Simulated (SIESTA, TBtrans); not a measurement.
# 2,6-naphthalenedithiolate between adatoms on two Au(111) faces, 3 x 3 cell: electron transport

Which level of theory is enough for the transmission of 2,6-naphthalenedithiolate between adatoms on two Au(111) faces, 3 x 3 cell? The current runs along the third cell vector; the first and last atoms are layers of the leads.

Main program and level: SIESTA 5.4.2 and TBtrans 5.4.2; PBE, numerical atomic orbitals (DZP), PseudoDojo norm-conserving files converted to PSML; other levels are named step by step, in the first sound run; inputs show where later runs differ.

Most raw output is cut from this account.

### Step 1. The starting structure

The cell holds 92 atoms: 74 Au, 2 S, 6 H and 10 C. Its edges and angles: a = 8.846 Å, b = 8.846 Å, c = 32.810 Å, α = 90.0°, β = 90.0°, γ = 60.0°. Regions: left electrode layer, 27 atoms (27 Au); scattering region, 38 atoms (20 Au, 2 S, 6 H and 10 C); right electrode layer, 27 atoms (27 Au). The structure's axis is c.

### Step 2. Bulk run of the lead

First the electrode alone: a periodic run of one principal layer, saved for the self-energies. Its Fermi level is the reference for all that follows.

File ELEC.fdf:

```
SystemLabel ELEC
NumberOfAtoms 27
NumberOfSpecies 4
%block ChemicalSpeciesLabel
  1 79 Au
  2 16 S
  3 1 H
  4 6 C
%endblock ChemicalSpeciesLabel
LatticeConstant 1.0 Ang
%block LatticeVectors
  8.845906 0.000000 0.000000
  4.422953 7.660779 0.000000
  0.000000 0.000000 7.222652
%endblock LatticeVectors
AtomicCoordinatesFormat Ang
%block AtomicCoordinatesAndAtomicSpecies
  0.000000 0.000000 1.203775 1
  1.474318 2.553593 1.203775 1
  2.948635 5.107186 1.203775 1
  2.948635 0.000000 1.203775 1
  4.422953 2.553593 1.203775 1
  5.897271 5.107186 1.203775 1
  5.897271 0.000000 1.203775 1
  7.371588 2.553593 1.203775 1
  8.845906 5.107186 1.203775 1
  1.474318 0.851198 3.611326 1
  2.948635 3.404791 3.611326 1
  4.422953 5.958384 3.611326 1
  4.422953 0.851198 3.611326 1
  5.897271 3.404791 3.611326 1
  7.371588 5.958384 3.611326 1
  7.371588 0.851198 3.611326 1
  8.845906 3.404791 3.611326 1
  10.320223 5.958384 3.611326 1
  2.948635 1.702395 6.018877 1
  4.422953 4.255988 6.018877 1
  5.897271 6.809581 6.018877 1
  5.897271 1.702395 6.018877 1
  7.371588 4.255988 6.018877 1
  8.845906 6.809581 6.018877 1
  8.845906 1.702395 6.018877 1
  10.320223 4.255988 6.018877 1
  11.794541 6.809581 6.018877 1
%endblock AtomicCoordinatesAndAtomicSpecies
XC.Functional GGA
XC.Authors PBE
PAO.BasisSize DZP
PAO.EnergyShift 0.01 Ry
PAO.SplitNorm 0.15
Mesh.Cutoff 300 Ry
ElectronicTemperature 300 K
Spin non-polarized
MaxSCFIterations 200
SCF.MustConverge true
SCF.DM.Tolerance 0.0001
SCF.H.Tolerance 0.001 eV
SCF.Mixer.Method Pulay
SCF.Mixer.Weight 0.05
SCF.Mixer.History 10
WriteMullikenPop 1
%block kgrid.MonkhorstPack
  4 0 0 0.0
  0 4 0 0.0
  0 0 14 0.0
%endblock kgrid.MonkhorstPack
Diag.ParallelOverK true
TS.HS.Save true
TS.DE.Save true
```

On the command line:

```
> OMP_NUM_THREADS=1 mpirun -n 4 siesta ELEC.fdf > dzp.lead.out
```

It took 3.2 min on 4 MPI ranks of Arm Neoverse V1, shared host; peak memory 1.1 GiB.

This step gave:

```
free energy                                    : -108849.9761 eV
Fermi energy                                   : -1.566 eV
orbitals                                       : 513
largest coupling past the next principal layer : 0 eV
```

SIESTA lists orbital radii in bohr. The longest on the lead's atoms, 6.13 bohr, is 3.24 Å, so two such orbitals overlap up to 6.49 Å; the nearest atoms of layers two apart are 9.78 Å apart. The projectors of the pseudopotentials let the Hamiltonian reach a little farther than the overlap.

The open system couples each principal layer to its neighbours alone. The stored Hamiltonian has no element past the next layer.

### Step 3. Self-consistent junction, 0 V, case PBE, DZP

This step: PBE, numerical atomic orbitals (DZP), PseudoDojo norm-conserving files converted to PSML; periodic run of the junction (SIESTA 5.4.2).

The junction runs as a periodic cell, and its Hamiltonian is saved for the transmission.

File DEV.fdf:

```
SystemLabel DEV
NumberOfAtoms 92
NumberOfSpecies 4
%block ChemicalSpeciesLabel
  1 79 Au
  2 16 S
  3 1 H
  4 6 C
%endblock ChemicalSpeciesLabel
LatticeConstant 1.0 Ang
%block LatticeVectors
  8.845906 0.000000 0.000000
  4.422953 7.660779 0.000000
  0.000000 0.000000 32.809873
%endblock LatticeVectors
AtomicCoordinatesFormat Ang
%block AtomicCoordinatesAndAtomicSpecies
  0.000000 0.000000 1.203775 1
  1.474318 2.553593 1.203775 1
  2.948635 5.107186 1.203775 1
  2.948635 0.000000 1.203775 1
  4.422953 2.553593 1.203775 1
  5.897271 5.107186 1.203775 1
  5.897271 0.000000 1.203775 1
  7.371588 2.553593 1.203775 1
  8.845906 5.107186 1.203775 1
  1.474318 0.851198 3.611326 1
  2.948635 3.404791 3.611326 1
  4.422953 5.958384 3.611326 1
  4.422953 0.851198 3.611326 1
  5.897271 3.404791 3.611326 1
  7.371588 5.958384 3.611326 1
  7.371588 0.851198 3.611326 1
  8.845906 3.404791 3.611326 1
  10.320223 5.958384 3.611326 1
  2.948635 1.702395 6.018877 1
  4.422953 4.255988 6.018877 1
  5.897271 6.809581 6.018877 1
  5.897271 1.702395 6.018877 1
  7.371588 4.255988 6.018877 1
  8.845906 6.809581 6.018877 1
  8.845906 1.702395 6.018877 1
  10.320223 4.255988 6.018877 1
  11.794541 6.809581 6.018877 1
  4.422953 2.553593 8.185672 1
  2.844355 3.028490 9.860450 2
  4.903204 4.223056 11.524733 3
[... 56 atom lines left out ...]
  5.897271 1.702395 31.606098 1
  7.371588 4.255988 31.606098 1
  8.845906 6.809581 31.606098 1
  8.845906 1.702395 31.606098 1
  10.320223 4.255988 31.606098 1
  11.794541 6.809581 31.606098 1
%endblock AtomicCoordinatesAndAtomicSpecies
XC.Functional GGA
XC.Authors PBE
PAO.BasisSize DZP
PAO.EnergyShift 0.01 Ry
PAO.SplitNorm 0.15
Mesh.Cutoff 300 Ry
ElectronicTemperature 300 K
Spin non-polarized
MaxSCFIterations 200
SCF.MustConverge true
SCF.DM.Tolerance 0.0001
SCF.H.Tolerance 0.001 eV
SCF.Mixer.Method Pulay
SCF.Mixer.Weight 0.05
SCF.Mixer.History 10
WriteMullikenPop 1
%block kgrid.MonkhorstPack
  4 0 0 0.0
  0 4 0 0.0
  0 0 2 0.0
%endblock kgrid.MonkhorstPack
%block TS.Elecs
  Left
  Right
%endblock TS.Elecs
%block TS.Elec.Left
  HS ELEC.TSHS
  chemical-potential Left
  semi-inf-direction -A3
  electrode-position 1
  bulk false
  Eta 0.0001 eV
  Out-of-core true
  tbt.Out-of-core false
%endblock TS.Elec.Left
%block TS.Elec.Right
  HS ELEC.TSHS
  chemical-potential Right
  semi-inf-direction +A3
  electrode-position end -1
  bulk false
  Eta 0.0001 eV
  Out-of-core true
  tbt.Out-of-core false
%endblock TS.Elec.Right
%block TS.ChemPots
  Left
  Right
%endblock TS.ChemPots
%block TS.ChemPot.Left
  mu V/2
  contour.eq
    begin
      C-Left
      T-Left
    end
%endblock TS.ChemPot.Left
%block TS.Contour.C-Left
  part circle
  from -130.0 eV + V/2 to -10 kT + V/2
  points 40
  method g-legendre
%endblock TS.Contour.C-Left
%block TS.Contour.T-Left
  part tail
  from prev to inf
  points 10
  method g-fermi
%endblock TS.Contour.T-Left
%block TS.ChemPot.Right
  mu -V/2
  contour.eq
    begin
      C-Right
      T-Right
    end
%endblock TS.ChemPot.Right
%block TS.Contour.C-Right
  part circle
  from -130.0 eV - V/2 to -10 kT - V/2
  points 40
  method g-legendre
%endblock TS.Contour.C-Right
%block TS.Contour.T-Right
  part tail
  from prev to inf
  points 10
  method g-fermi
%endblock TS.Contour.T-Right
TS.Elecs.Neglect.Principal true
TS.Contours.Eq.Pole 2.5 eV
%block TS.Contours.nEq
  neq
%endblock TS.Contours.nEq
%block TS.Contour.nEq.neq
  part line
  from -|V|/2 - 5 kT to |V|/2 + 5 kT
  delta 0.02 eV
  method mid-rule
%endblock TS.Contour.nEq.neq
SaveElectrostaticPotential true
DM.UseSaveDM true
SolutionMethod diagon
TS.HS.Save true
```

On the command line:

```
> OMP_NUM_THREADS=1 mpirun -n 4 siesta DEV.fdf > dzp.scf0.out
```

Elapsed: 67 min, on 4 MPI ranks; peak memory 1.8 GiB.

Numbers from this step:

- free energy: -300646.2489 eV
- Fermi energy: -2.844 eV
- orbitals: 1592

This run is periodic; the leads' self-energies come in only at the next step. The largest force on an atom between the electrode layers is 2.6 eV/Å, so this geometry lies well off its minimum at this level.

### Step 4. Transmission at zero bias, case PBE, DZP

This step: PBE, numerical atomic orbitals (DZP), PseudoDojo norm-conserving files converted to PSML; Hamiltonian of the periodic cell between leads' self-energies (TBtrans 5.4.2).

With the Hamiltonian fixed, the transmission follows on an energy grid along the real axis; no further self-consistency is needed.

File TBT.fdf:

```
TS.Voltage 0 eV
TBT.HS DEV.TSHS
%block TBT.k
  4 0 0 0.0
  0 4 0 0.0
  0 0 1 0.0
%endblock TBT.k
%block TBT.Contour.line
  from -1.02 eV to 1.02 eV
  delta 0.04 eV
  method mid-rule
%endblock TBT.Contour.line
TBT.T.Bulk true
TBT.DOS.Gf true
TBT.T.Eig 3
TBT.Elecs.Eta 0.0001 eV
%include DEV.fdf
```

On the command line:

```
> OMP_NUM_THREADS=1 mpirun -n 4 tbtrans TBT.fdf > dzp.tbt0.out
```

Elapsed: 29 min, on 4 MPI ranks; peak memory 0.65 GiB.

This step gave:

| Item | Value |
| --- | --- |
| transmission at the Fermi level | 0.5891 |
| open channels of the lead | 7.685 |
| conductance | 0.5729 G₀ |

One spin. Table of transmission by energy, zero at the Fermi level:

```
energy (eV)  transmission
     -1.000         0.878
     -0.920         0.585
     -0.800         0.341
     -0.720         0.414
     -0.640         0.918
     -0.600         0.802
     -0.520         0.259
     -0.440         0.143
     -0.320         0.158
     -0.240         0.255
     -0.160         0.503
     -0.080         0.933
     -0.040         0.820
      0.000         0.589
      0.040         0.356
      0.160         0.114
      0.240        0.0765
      0.320         0.103
      0.440        0.0246
      0.520        0.0130
      0.600        0.0105
      0.720       0.00856
      0.800       0.00780
      0.920       0.00715
      1.000       0.00699
```

At the mean Fermi level; k in fractions of b1, b2. Transmission by k:

```
   k1         k2  weight       t
-0.25   6.80e-18   0.125  0.6274
    0          0  0.0625  0.9994
  0.5  -1.36e-17  0.0625  0.4983
-0.25       0.25   0.125  0.4927
    0       0.25   0.125  0.6264
 0.25       0.25   0.125  0.6652
  0.5       0.25   0.125  0.5404
-0.25        0.5   0.125  0.5399
    0        0.5  0.0625  0.4969
  0.5        0.5  0.0625  0.4463
```

One spin. Open channels of the lead against energy, zero at the Fermi level:

```
energy (eV)  open channels of the lead
     -1.000                       5.69
     -0.920                       5.69
     -0.800                       5.69
     -0.720                       5.69
     -0.600                       5.81
     -0.520                       5.81
     -0.440                       6.56
     -0.320                       7.68
     -0.240                       7.68
     -0.160                       7.68
     -0.040                       7.68
      0.000                       7.68
      0.040                       7.68
      0.160                       7.68
      0.240                       7.31
      0.320                       7.31
      0.440                       7.31
      0.520                       7.31
      0.600                       7.31
      0.720                       7.31
      0.800                       7.31
      0.920                       7.31
      1.000                       7.31
```

The eigenchannel transmission by energy, zero at the Fermi level:

```
energy (eV)  channel 1  channel 2
     -1.000      0.878     6.1e-5
     -0.920      0.585     1.2e-4
     -0.800      0.340     2.8e-4
     -0.720      0.413     4.1e-4
     -0.600      0.801     5.2e-4
     -0.520      0.259     4.7e-4
     -0.440      0.143     3.5e-4
     -0.320      0.158     2.1e-4
     -0.240      0.255     1.6e-4
     -0.160      0.503     9.9e-5
     -0.040      0.820     4.4e-5
      0.000      0.589     3.7e-5
      0.040      0.356     3.2e-5
      0.160      0.114     2.1e-5
      0.240     0.0765     1.7e-5
      0.320      0.103     1.5e-5
      0.440     0.0246     7.7e-6
      0.520     0.0130     5.1e-6
      0.600     0.0105     4.4e-6
      0.720    0.00855     3.6e-6
      0.800    0.00779     3.2e-6
      0.920    0.00715     2.9e-6
      1.000    0.00698     2.7e-6
```

The conductance is 0.573 G0. At the Fermi level one eigenchannel carries it, with T = 0.59 (means over the transverse mesh). By hand: With G0 = 2e²/h = 77.48 µS, G = 0.573 × 77.48 µS = 44.4 µS, a resistance of 22.5 kΩ a cell.

### Step 5. Self-consistent junction, 0 V, case basis SZP

This step: PBE, numerical atomic orbitals (SZP), PseudoDojo norm-conserving files converted to PSML; periodic run of the junction (SIESTA 5.4.2).

Changed here: basis SZP. A smaller basis is cheaper as a rule and a larger one more complete; the conductance shows what that is worth. The electrode was run again at this level first.

DEV.fdf: that of step 3 with these lines changed.

```diff
@@ -57,3 +57,3 @@
 XC.Authors PBE
-PAO.BasisSize DZP
+PAO.BasisSize SZP
 PAO.EnergyShift 0.01 Ry
```

On the command line:

```
> OMP_NUM_THREADS=1 mpirun -n 4 siesta DEV.fdf > szp.scf0.out
```

Wall time 24 min (4 MPI ranks); peak memory 1.5 GiB.

This step gave:

```yaml
free_energy: -300597.3635 eV
fermi_energy: -2.928 eV
orbitals: 1094
```

The largest force on an atom between the electrode layers is 2.9 eV/Å, so this geometry lies well off its minimum at this level.

### Step 6. Transmission at zero bias, case basis SZP

This step: PBE, numerical atomic orbitals (SZP), PseudoDojo norm-conserving files converted to PSML; Hamiltonian of the periodic cell between leads' self-energies (TBtrans 5.4.2).

TBT.fdf is that of step 4.

On the command line:

```
> OMP_NUM_THREADS=1 mpirun -n 4 tbtrans TBT.fdf > szp.tbt0.out
```

Run time: 9.7 min. Hardware: 4 MPI ranks; peak memory 0.4 GiB.

Numbers from this step:

```
transmission at the Fermi level : 0.3367
conductance                     : 0.3714 G₀
thermopower                     : 71.06 μV/K
```

One spin. The transmission by energy, zero at the Fermi level:

```
energy (eV)  transmission
     -1.000         0.664
     -0.920         0.575
     -0.880         0.502
     -0.800         0.385
     -0.720         0.393
     -0.640         0.740
     -0.600         0.966
     -0.520         0.380
     -0.440         0.188
     -0.360         0.176
     -0.320         0.207
     -0.240         0.381
     -0.160         0.814
     -0.120         0.944
     -0.040         0.534
      0.000         0.337
      0.040         0.207
      0.120         0.103
      0.160        0.0790
      0.240        0.0760
      0.320        0.0953
      0.360        0.0782
      0.440        0.0194
      0.520        0.0118
      0.600       0.00980
      0.640       0.00921
      0.720       0.00841
      0.800       0.00795
      0.880       0.00777
      0.920       0.00777
      1.000       0.00800
```

The conductance is 0.371 G0, 0.65 times that of the case PBE, DZP. That is a thermal mean; T at the Fermi level itself gives 0.337 G0. At the Fermi level one eigenchannel carries it, with T = 0.34 (means over the transverse mesh).

### Step 7. Levels compared

This step: transmission of one junction over levels of basis, functional and code, with cost (SIESTA post-processed).

The levels are set side by side. They share one geometry, unless a row names other leads, so they differ by the settings that each row names.

Times from shared hosts. Ladder, by row:

```
    level  program  T at E_F, sum over listed spins  conductance (G0)  r.m.s. of T(E) from the first row  core-minutes, all zero-bias steps
 PBE, DZP  TBtrans                           0.5891            0.5729                                  0                              398.4
basis SZP  TBtrans                           0.3367            0.3714                             0.1104                                140
```

1e-10 stands for smaller values and for energies where a level's lead has no channel. The transmission by energy, zero at the Fermi level:

```
energy (eV)  PBE, DZP  basis SZP
     -1.000     0.878      0.664
     -0.920     0.585      0.575
     -0.880     0.461      0.502
     -0.800     0.341      0.385
     -0.720     0.414      0.393
     -0.640     0.918      0.740
     -0.600     0.802      0.966
     -0.520     0.259      0.380
     -0.440     0.143      0.188
     -0.360     0.138      0.176
     -0.320     0.158      0.207
     -0.240     0.255      0.381
     -0.160     0.503      0.814
     -0.120     0.749      0.944
     -0.080     0.933      0.772
     -0.040     0.820      0.534
      0.000     0.589      0.337
      0.040     0.356      0.207
      0.120     0.156      0.103
      0.160     0.114     0.0790
      0.240    0.0765     0.0760
      0.320     0.103     0.0953
      0.360     0.116     0.0782
      0.440    0.0246     0.0194
      0.520    0.0130     0.0118
      0.600    0.0105    0.00980
      0.640   0.00970    0.00921
      0.720   0.00856    0.00841
      0.800   0.00780    0.00795
      0.880   0.00731    0.00777
      0.920   0.00715    0.00777
      1.000   0.00699    0.00800
```

### Step 8. Summary of results

- conductance, PBE, DZP: 0.573 G₀
- conductance, basis SZP: 0.371 G₀

**Reading.** The conductance is 0.573 G0 by PBE, DZP and spans 0.371 (basis SZP) to 0.573 G0 (PBE, DZP) over the 2 levels of the ladder counted here; side tests aren't counted. So the choice matters moderately. Among rungs that give a conductance the cost spans 140 to 398 core-minutes on shared hosts, where costs within about 30 % count as alike and the number of cycles enters too; no other level comes within 10 % of the conductance by PBE, DZP. The geometry stands as built, unrelaxed; at zero bias the first case bears forces up to 2.6 eV/Å on atoms away from the electrode layers. Semilocal functionals misplace molecular levels, as a rule towards the Fermi level. The lower face lies in the electrode layer itself, so the junction's own Hamiltonian is kept there and the leads enter by their self-energies alone. The transverse mesh and the energy step were not refined, so the conductance is not shown to be converged. Spin-orbit coupling is left out. Of the session's 7 records, 1 is not shown: repeated electrode runs and relaxations, cycles of the same form as earlier ones, some side tests of settings, or summaries that rest on unsound runs.

[Logs are printed without paths, hosts, clocks, repeated set-up lines and the standing remarks that a program may print on its own settings, such as how far it seeks lower states.]

[Hosts, paths, dates, database ids (printed as entryN), source tags and the programs' standing remarks are cut or masked in the printed files.]
